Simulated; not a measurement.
# Tc of NiGe (Pnma) from its phonons

Wanted: λ, ω_log and Tc of NiGe (Pnma). The cell shown first is a relaxed one, from steps not shown here.

Program: an electronic-structure code. Level of theory: DFT PBE, scalar-relativistic, plane waves, PAW; PAW set soft_1. Results are calculated unless marked as measured.

## Step 1: The cell after earlier relaxation steps

The structure is orthorhombic, space group Pnma (No. 62). Conventional cell: a = 5.406 Å, b = 3.489 Å, c = 5.821 Å, α = 90.00°, β = 90.00°, γ = 90.00°. Nearest to Ni lie 6 Ge at 2.35 to 2.52 Å. Ge has 6 Ni at 2.35 to 2.52 Å nearest. Farther neighbours are not listed.

## Step 2: Coupling and resistivity: q 2×2×1, k 4×6×4, scattering 8×12×8

The run that gives the couplings also evaluates McMillan's and Allen and Dynes's formulas and, where asked, the Eliashberg equations, over a range of μ*.

The input, input.yaml:

```yaml
crystal:
  lattice:
    - [5.4055369052, 0.0, 0.0]
    - [0.0, 3.4890738751, 0.0]
    - [0.0, 0.0, 5.8209700257]
  atoms:
    - { symbol: Ni, position: [0.9942053144, 0.75, 0.1899258245] }
    - { symbol: Ni, position: [0.0057946856, 0.25, 0.8100741755] }
    - { symbol: Ni, position: [0.5057946856, 0.25, 0.6899258245] }
    - { symbol: Ni, position: [0.4942053144, 0.75, 0.3100741755] }
    - { symbol: Ge, position: [0.8097817836, 0.75, 0.5883511137] }
    - { symbol: Ge, position: [0.1902182164, 0.25, 0.4116488863] }
    - { symbol: Ge, position: [0.6902182164, 0.25, 0.0883511137] }
    - { symbol: Ge, position: [0.3097817836, 0.75, 0.9116488863] }
kpoints:
  mp_grid: { grid: [4, 6, 4] }
hamiltonian:
  xc: pbe
  pseudopotentials: { kind: paw, paw: { folder: soft_1 } }
scf:
  occupations: { method: methfessel_paxton, width: 0.2 }
output:
  eigenvalues: true
phonons:
  method: dfpt
  qmesh: [2, 2, 1]
  temperatures: { t_max: 1000, t_step: 50 }
  qpath:
    path:
      - [[0.0, 0.0, 0.0], [0.5, 0.0, 0.0], [0.5, 0.5, 0.0], [0.0, 0.5, 0.0], [0.0, 0.0, 0.0], [0.0, 0.0, 0.5], [0.5, 0.0, 0.5], [0.5, 0.5, 0.5], [0.0, 0.5, 0.5], [0.0, 0.0, 0.5]]
      - [[0.5, 0.0, 0.0], [0.5, 0.0, 0.5]]
    npoints: 6
  electrical_resistivity:
    mesh: [8, 12, 8]
    temperatures: [20.0, 50.0, 80.0, 100.0, 150.0, 200.0, 273.0, 300.0, 400.0, 500.0, 600.0, 800.0]
  superconductivity: { mesh: [8, 12, 8] }
```

Run with:

```
> dft run input.yaml --threads 16 --pin off --max-ram 92160MiB --backend cuda --events-out ev --progress --plain --runs-dir out --max-vram 78GiB
```

Numbers of over 12 decimals in the logs are rounded to 6 here.

Log:

```text
Engine: dft, aarch64-unknown-linux-gnu
Pseudopotentials: kind: paw
Pseudopotential: Ni, paw, valence charge 18, recommended cutoff 420 eV (normal), soft_1/Ni.paw
Pseudopotential: Ge, paw, valence charge 14, recommended cutoff 420 eV (normal), soft_1/Ge.paw
Functional definition: PBE
  parameter kappa = 0.804
  parameter beta = 0.066725
  exchange = pbe_x(kappa = kappa, mu = beta*pi^2/3)
  correlation = pbe_c(beta = beta)
concurrent solve slots: 12 of 16 are kept, ahead of what memory takes: no pass of the eigensolver takes more rounds on 12
[...]
Crystal: 8 atoms, lattice volume = 109.785 Å³
Basis set: ecut = 420 eV, 2155 PW (Γ), exchange–correlation on 80×48×80 points (8 copies of the dense FFT grid, shifted against one another)
Bands: 77, of which v1, the nominal top of the filled ones, is band 64 counted from 1 (63 counted from 0)
Symmetry: 8 space group operations
k-points: 36 of 96
Non-local potential: Ni, projectors of the file, l = 0: 3, l = 1: 2, l = 2: 3, l = 3: 1
Non-local potential: Ge, projectors of the file, l = 0: 2, l = 1: 2, l = 2: 3, l = 3: 1
PAW form: soft (Blöchl's): semilocal exchange-correlation on the pseudo side does not see the compensation charge
PAW one-centre angular grid: Ni, 590 points (default); XC on 64 Gauss nodes
PAW one-centre angular grid: Ge, 590 points (default); XC on 64 Gauss nodes
Initial density: superposition of atomic densities (chi_scale 0.1, normalization cell, long waves kept (reshape's long-wave potential 0.00 eV rms))
Initial wavefunctions: pseudopotential atomic-orbital guess
[...]
Functional: x = pbe(κ = 0.804, μ = 0.219515), c = pbe(β = 0.066725)
SCF iter   1: F=—  HF=-40545.988286 eV  |F-HF|=—  |Δ(HF+E_count)|=         —  Δρ=1.74e-1  dr2=3.02e1  ethr=3.10e-3  ⟨swp⟩=5.0  Hψ=8693  notcnv=0  defer=8
preconditioner: auto → Kerker (q_TF=auto, 2.799 Å⁻¹)  [metal: Δε(μ)=0.032 eV  Ē_g=16.372 eV  σ=0.200 eV  W_gap=0.14  n_scr=38 (ndim 8)  ℏωp=34.7 eV  f_vac=0.000  D(μ)=1.83/eV (n_scr^D=8)]
SCF iter   2: F=—  HF=-40542.466893 eV  |F-HF|=—  |Δ(HF+E_count)|=    3.52e0  S|Δr|=    0.00e0  Δρ=4.56e-2  dr2=4.06e0  ethr=3.10e-3  ⟨swp⟩=3.4  Hψ=5228  notcnv=0  defer=191
[...]
SCF iter  14: F=-40541.322954 eV  HF=-40541.322954 eV  |F-HF|=7.28e-12  |Δ(HF+E_count)|=  3.64e-11  S|Δr|=    0.00e0  Δρ=6.27e-8  dr2=5.16e-12  ethr=1.00e-12  ⟨swp⟩=10.9  Hψ=14595  notcnv=0
SCF 1 converged in 14 iterations: F = -40541.322954 eV  dr2 = 5.16e-12
  greatest PAW one-centre occupation: 1.001 electrons in one spin orbital (limit 2), on the Ni atom at site 1 (counted from 0), in its partial waves of l = 1
phonons: the bands overlap, so this run is a metal and interpolates without the dipole-dipole term. If the crystal is really an insulator or semiconductor, its LO-TO splitting is missing
[...]
concurrent solve slots: 12 of 16 are kept, ahead of what memory takes: no pass of the eigensolver takes more rounds on 12
[...]
NSCF: frozen V_eff on 36 k-points
concurrent solve slots: 12 of 16 are kept, ahead of what memory takes: no pass of the eigensolver takes more rounds on 12
[...]
NSCF: frozen V_eff on 36 k-points
[...]
DFPT response loops at q = (0, 0, 0) (fractional): preconditioner auto → Kerker (q_TF=auto, 2.799 Å⁻¹) (partly filled bands, converged f_vac=0.000); β = 1.00, the filter's whole step (`scf.mixing.beta` (0.50) is not read by the response loops under this deck's `scf.mixing.preconditioner`; to damp them name `kerker` or `kerker_dos`, under which they read `scf.mixing.beta`, and type it under 1.00, their step now; both keys bind the ground state too); Anderson in place of MSR1; while a model of the screening serves, it and β = 1 on shorter waves in the place of filter and β
concurrent solve slots: 12 of 16 are kept, ahead of what memory takes: no pass of the eigensolver takes more rounds on 12
[...]
NSCF: frozen V_eff on 36 k-points
[...]
NSCF: frozen V_eff on 72 k-points
[...]
DFPT response loops at q = (0, -0.5, 0) (fractional): mixed as the last ones told, above
[...]
NSCF: frozen V_eff on 72 k-points
[...]
DFPT response loops at q = (-0.5, 0, 0) (fractional): mixed as the last ones told, above
concurrent solve slots: 12 of 16 are kept, ahead of what memory takes: no pass of the eigensolver takes more rounds on 12
[...]
SCF 2 converged in 14 iterations: F = -40541.322954 eV  dr2 = 5.19e-12
[...]
SCF converged after 14 iterations
[...]
mean free path at 80 K (of a tensor a third of its trace): 97.8 nm by what each carries, 86.3 by the Fermi surface alone
  Hall coefficient in a weak field at 80 K (a third of the trace): -1.273e-10 m³/C (as a tensor it moves by 5.6 % between the two finest meshes); by each state's relaxation time: -1.175e-10 m³/C; by a constant relaxation time: -3.781e-11 m³/C
  mean free path at 100 K (of a tensor a third of its trace): 60.5 nm by what each carries, 55.1 by the Fermi surface alone
  Hall coefficient in a weak field at 100 K (a third of the trace): -1.171e-10 m³/C (as a tensor it moves by 4.5 % between the two finest meshes); by each state's relaxation time: -1.092e-10 m³/C; by a constant relaxation time: -3.776e-11 m³/C
  mean free path at 150 K (of a tensor a third of its trace): 30.5 nm by what each carries, 28.9 by the Fermi surface alone
  Hall coefficient in a weak field at 150 K (a third of the trace): -1.047e-10 m³/C (as a tensor it moves by 4.0 % between the two finest meshes); by each state's relaxation time: -9.964e-11 m³/C; by a constant relaxation time: -3.773e-11 m³/C
  mean free path at 200 K (of a tensor a third of its trace): 20.7 nm by what each carries, 19.8 by the Fermi surface alone
  Hall coefficient in a weak field at 200 K (a third of the trace): -1.002e-10 m³/C (as a tensor it moves by 3.9 % between the two finest meshes); by each state's relaxation time: -9.617e-11 m³/C; by a constant relaxation time: -3.766e-11 m³/C
  mean free path at 273 K (of a tensor a third of its trace): 14.3 nm by what each carries, 13.7 by the Fermi surface alone
  Hall coefficient in a weak field at 273 K (a third of the trace): -9.746e-11 m³/C (as a tensor it moves by 3.8 % between the two finest meshes); by each state's relaxation time: -9.402e-11 m³/C; by a constant relaxation time: -3.738e-11 m³/C
  mean free path at 300 K (of a tensor a third of its trace): 12.9 nm by what each carries, 12.4 by the Fermi surface alone
  Hall coefficient in a weak field at 300 K (a third of the trace): -9.683e-11 m³/C (as a tensor it moves by 3.8 % between the two finest meshes); by each state's relaxation time: -9.352e-11 m³/C; by a constant relaxation time: -3.722e-11 m³/C
  mean free path at 400 K (of a tensor a third of its trace): 9.42 nm by what each carries, 9.03 by the Fermi surface alone
  Hall coefficient in a weak field at 400 K (a third of the trace): -9.503e-11 m³/C (as a tensor it moves by 3.7 % between the two finest meshes); by each state's relaxation time: -9.202e-11 m³/C; by a constant relaxation time: -3.642e-11 m³/C
  mean free path at 500 K (of a tensor a third of its trace): 7.42 nm by what each carries, 7.12 by the Fermi surface alone
  Hall coefficient in a weak field at 500 K (a third of the trace): -9.347e-11 m³/C (as a tensor it moves by 3.8 % between the two finest meshes); by each state's relaxation time: -9.066e-11 m³/C; by a constant relaxation time: -3.534e-11 m³/C
  mean free path at 600 K (of a tensor a third of its trace): 6.12 nm by what each carries, 5.87 by the Fermi surface alone
  Hall coefficient in a weak field at 600 K (a third of the trace): -9.190e-11 m³/C (as a tensor it moves by 4.0 % between the two finest meshes); by each state's relaxation time: -8.927e-11 m³/C; by a constant relaxation time: -3.403e-11 m³/C
  mean free path at 800 K (of a tensor a third of its trace): 4.51 nm by what each carries, 4.33 by the Fermi surface alone
  Hall coefficient in a weak field at 800 K (a third of the trace): -8.844e-11 m³/C (as a tensor it moves by 4.5 % between the two finest meshes); by each state's relaxation time: -8.616e-11 m³/C; by a constant relaxation time: -3.079e-11 m³/C
  the resistivity times a path that all electrons share, by the Fermi surface of the deck's mesh alone (a third of the trace): 1.384e-15 Ω·m²
  not converged in the mesh (λ; λ_tr; the resistivity at 20 K by 4.44 %; the resistivity at 50 K by 7.87 %; the resistivity at 80 K by 6.81 %; the resistivity at 100 K by 6.80 %; the resistivity at 150 K by 6.93 %; the resistivity at 200 K by 7.04 %; the resistivity at 273 K by 7.18 %; the resistivity at 300 K by 7.24 %; the resistivity at 400 K by 7.44 %; the resistivity at 500 K by 7.58 %; the resistivity at 600 K  [...]
  vibrations of 4 cells: unjudged by the run; compare a larger repeat
  the changes of the potential over all sites missed a rigid shift's by 0.00 % (the site terms' by 0.00 %)
  between the force constants' wavevectors the phonons are obtained by Fourier interpolation alone: along a vector of fewer than three repeats the shortest translation of the supercell is 5.821 Å, and under 7.500 Å the phonon self-energy is left out by default: enlarge phonons.supercell (under dfpt, phonons.qmesh)
--- Superconductivity: potentials and phonons of a 2×2×1 supercell ---
           mesh         λ    ħω_log (meV)  μ* declared at (meV)
         8×12×8    0.2110          17.272               19.679
          4×6×4    0.1993          17.324               19.634
  λ by the species' shares of the modes' patterns: Ni 0.1016, Ge 0.1094
  with the Fermi level up to 33.6 meV (the hardest mode) off, states and modes as they are: density of states 1.1794 to 1.2301 /eV of one spin and cell, λ 0.2094 to 0.2168
  transition temperature on the deck's mesh (K), isotropic and anisotropic, restricted to the Fermi surface (FSR) and over the full bandwidth (FBW), and the last with the density of states resolved in a narrower window:
        μ*   McMillan   Allen–Dynes      iso. FSR      iso. FBW    aniso. FSR    aniso. FBW  narrow window
      0.08      0.005         0.005    none_found    none_found    none_found    none_found     none_found
      0.10      0.000         0.000    none_found    none_found    none_found    none_found     none_found
      0.12      0.000         0.000    none_found    none_found    none_found    none_found     none_found
      0.13      0.000         0.000    none_found    none_found    none_found    none_found     none_found
      0.14      0.000         0.000    none_found    none_found    none_found    none_found     none_found
      0.16      0.000         0.000    none_found    none_found    none_found    none_found     none_found
      0.20          -             -    none_found    none_found    none_found    none_found     none_found
  none_found: no transition down to 0.1 K
  isotope coefficients −∂ln Tc/∂ln M under μ* = 0.13, the force constants as they are, of the isotropic transitions restricted to the Fermi surface and over the full bandwidth: Ni - and -, Ge - and -
  not converged in the mesh (λ): between neighbouring meshes, the two finest first, λ moves by 5.57 % and the anisotropic transition temperature over the full bandwidth at μ* = 0.13 by nothing (neither mesh has one); converged means that the two finest part by at most 2.00 % and 5.00 %
  vibrations of 4 cells: unjudged by the run; compare a larger repeat
  the changes of the potential over all sites missed a rigid shift's by 0.00 % (the site terms' by 0.00 %)
  between the force constants' wavevectors the phonons are obtained by Fourier interpolation alone: along a vector of fewer than three repeats the shortest translation of the supercell is 5.821 Å, and under 7.500 Å the phonon self-energy is left out by default: enlarge phonons.supercell (under dfpt, phonons.qmesh)
```

Elapsed: 74 s, on 1 × NVIDIA GB200 with 16 threads of Arm Neoverse V2, shared host; peak memory 3.2 GiB.

This run has no spin polarisation, although Ni can carry a moment.

Numbers from this step:

| Quantity | Value |
| --- | --- |
| volume per atom | 13.72 Å³/atom |
| metallic on mesh | yes |
| gap on the k-mesh | 0 eV |
| zero-point energy | 0.2623 eV/cell |
| share of imaginary modes in the plain interpolation between solved wavevectors | 0 |
| highest frequency, solved or plainly interpolated | 271.5 cm⁻¹ |
| Debye temperature (second moment) | 345 K |
| resistivity at 300 K | 11.22 μΩ cm, mean of the axes |
| coupling constant λ | 0.211 |
| density of states at the Fermi level | 1.188 states/eV a spin and cell |
| log mean phonon energy ħω_log | 17.27 meV |
| transport coupling constant λ_tr | 0.2671, 0.2528, 0.212 (xx, yy, zz) |
| Drude plasma energy | 4.989, 5.467, 4.405 eV (xx, yy, zz) |
| resistivity times mean free path | 12.6, 12.2, 16.72 × 10⁻¹⁶ Ω m² (xx, yy, zz) |
| second-moment phonon energy ħω₂ | 19.68 meV |

An empty cell: under 1 mK by a formula, or no transition down to the floor of the Eliashberg search. Transition temperatures:

```
  μ*  McMillan Tc (K)  Allen–Dynes Tc (K)
0.08          0.00484             0.00488
 0.1                -                   -
0.12                -                   -
0.13                -                   -
0.14                -                   -
0.16                -                   -
 0.2                -                   -
```

## Step 3: Resistivity: q 2×3×2, k 6×9×6, scattering 8×12×8

The next rung changes the q mesh, which sets the reach of the force constants and couplings; the k mesh of the density and its response; the phonon self-energy between the q points, now taken in.

input.yaml: that of step 2 with these lines changed.

```diff
@@ -15,3 +15,3 @@
 kpoints:
-  mp_grid: { grid: [4, 6, 4] }
+  mp_grid: { grid: [6, 9, 6] }
 hamiltonian:
@@ -25,3 +25,3 @@
   method: dfpt
-  qmesh: [2, 2, 1]
+  qmesh: [2, 3, 2]
   temperatures: { t_max: 1000, t_step: 50 }
```

Log:

```text
Warning: phonons: the dynamical matrix that this run interpolates holds no multipole term above the dipole-dipole one, and a site of this crystal is no centre of inversion, so its interpolated transverse optical and acoustic branches and sound speeds can stay off near Gamma, and the density of states and the thermodynamics with them. What a run solves at a wave vector of phonons.qpoints, Gamma apart, where the deck admits one, is free of this, and under fd what a larger phonons.supercell samples
[...]
Crystal: 8 atoms, lattice volume = 109.785 Å³
Basis set: ecut = 420 eV, 2155 PW (Γ), exchange–correlation on 80×48×80 points (8 copies of the dense FFT grid, shifted against one another)
Bands: 77, of which v1, the nominal top of the filled ones, is band 64 counted from 1 (63 counted from 0)
Symmetry: 8 space group operations
k-points: 80 of 324
[...]
SCF iter   1: F=—  HF=-40545.958950 eV  |F-HF|=—  |Δ(HF+E_count)|=         —  Δρ=1.76e-1  dr2=3.05e1  ethr=3.10e-3  ⟨swp⟩=5.0  Hψ=19237  notcnv=0
[...]
SCF iter   2: F=—  HF=-40542.432055 eV  |F-HF|=—  |Δ(HF+E_count)|=    3.53e0  S|Δr|=    0.00e0  Δρ=4.56e-2  dr2=4.05e0  ethr=3.10e-3  ⟨swp⟩=3.5  Hψ=11634  notcnv=0  defer=346
[...]
SCF iter  14: F=-40541.290130 eV  HF=-40541.290130 eV  |F-HF|=7.28e-12  |Δ(HF+E_count)|=  2.18e-11  S|Δr|=    0.00e0  Δρ=5.90e-8  dr2=4.92e-12  ethr=1.00e-12  ⟨swp⟩=10.9  Hψ=32819  notcnv=0
SCF 1 converged in 14 iterations: F = -40541.290130 eV  dr2 = 4.92e-12
[...]
iter 1 solved again at ethr=1.17e-7 eV; its pass at ethr=3.10e-3 eV (dr2=1.49e-4 eV) is discarded
SCF iter   1: F=—  HF=-40541.288423 eV  |F-HF|=—  |Δ(HF+E_count)|=         —  Δρ=4.25e-7  dr2=2.77e-10  ethr=1.17e-7  ⟨swp⟩=3.0  Hψ=36688  notcnv=0
eigensolver tolerance schedule: the retry pair's looser diagonalisation over-reported the residual by 538827.07 of it (diagonalisation noise at an unbounded share of the residual, at the tolerance the schedule requests for it); recorded, not acted on — ethr = c·dr2/N_el stays at c = 1.0e-1
[...]
SCF iter   2: F=—  HF=-40541.290130 eV  |F-HF|=—  |Δ(HF+E_count)|=   1.71e-3  S|Δr|=    0.00e0  Δρ=3.20e-7  dr2=5.73e-11  ethr=1.00e-12  ⟨swp⟩=3.1  Hψ=16502  notcnv=0
[...]
SCF iter   4: F=-40541.290130 eV  HF=-40541.290130 eV  |F-HF|=2.18e-11  |Δ(HF+E_count)|=  7.28e-12  S|Δr|=    0.00e0  Δρ=7.60e-8  dr2=8.52e-12  ethr=1.00e-12  ⟨swp⟩=4.6  Hψ=15666  notcnv=0
SCF 2 converged in 4 iterations: F = -40541.290130 eV  dr2 = 8.52e-12
[...]
SCF 3 converged in 14 iterations: F = -40541.290130 eV  dr2 = 4.95e-12
[...]
SCF converged after 14 iterations
[...]
vibrations of 12 cells: unjudged by the run; compare a larger repeat
[...]
at the force constants' own smearing the fine mesh and the k-points of their solves give squared frequencies that differ by 3.3 % of the larger at the most, at (0, 0.3333, 0)
--- Superconductivity: potentials and phonons of a 2×3×2 supercell ---
           mesh         λ    ħω_log (meV)  μ* declared at (meV)
         8×12×8    0.2183          16.448               19.306
          4×6×4    0.2025          16.555               19.309
  λ by the species' shares of the modes' patterns: Ni 0.1058, Ge 0.1126
[...]
0.08      0.008         0.008    none_found    none_found    none_found    none_found     none_found
      0.10      0.001         0.001    none_found    none_found    none_found    none_found     none_found
      0.12      0.000         0.000    none_found    none_found    none_found    none_found     none_found
      0.13      0.000         0.000    none_found    none_found    none_found    none_found     none_found
      0.14      0.000         0.000    none_found    none_found    none_found    none_found     none_found
      0.16      0.000         0.000    none_found    none_found    none_found    none_found     none_found
      0.20          -             -    none_found    none_found    none_found    none_found     none_found
  none_found: no transition down to 0.1 K
[...]
vibrations of 12 cells: unjudged by the run; compare a larger repeat
[...]
```

Elapsed: 2.8 min, on 1 × NVIDIA GB200 with 16 threads; peak memory 6.8 GiB; 20 min of CPU time.

This step gave:

| Item | Value |
| --- | --- |
| zero-point energy | 0.2610 eV/cell |
| highest frequency, solved or plainly interpolated | 270.8 cm⁻¹ |
| Debye temperature (second moment) | 344 K |
| resistivity at 300 K | 11.67 μΩ cm, mean of the axes |
| coupling constant λ | 0.2183 |
| density of states at the Fermi level | 1.185 states/eV a spin and cell |
| log mean phonon energy ħω_log | 16.45 meV |
| transport coupling constant λ_tr | 0.2757, 0.268, 0.2226 (xx, yy, zz) |
| Drude plasma energy | 5.003, 5.466, 4.409 eV (xx, yy, zz) |
| resistivity times mean free path | 12.58, 12.21, 16.73 × 10⁻¹⁶ Ω m² (xx, yy, zz) |
| second-moment phonon energy ħω₂ | 19.31 meV |

An empty cell: under 1 mK by a formula, or no transition down to the floor of the Eliashberg search. Transition temperatures:

```
  μ*  McMillan Tc (K)  Allen–Dynes Tc (K)
0.08          0.00769             0.00774
 0.1                -                   -
0.12                -                   -
0.13                -                   -
0.14                -                   -
0.16                -                   -
 0.2                -                   -
```

Between step 2 and this run (k-mesh 6×9×6 and q mesh 2×3×2) the value for the coupling constant λ moves from 0.211 to 0.218 (+3 %).

(Continued in part 2 of 2.)

[Logs are printed without paths, hosts, clocks, repeated set-up lines and the standing remarks that a program may print on its own settings, such as how far it seeks lower states.]

[Hosts, paths, dates, database ids (printed as entryN), source tags and the programs' standing remarks are cut or masked in the printed files.]
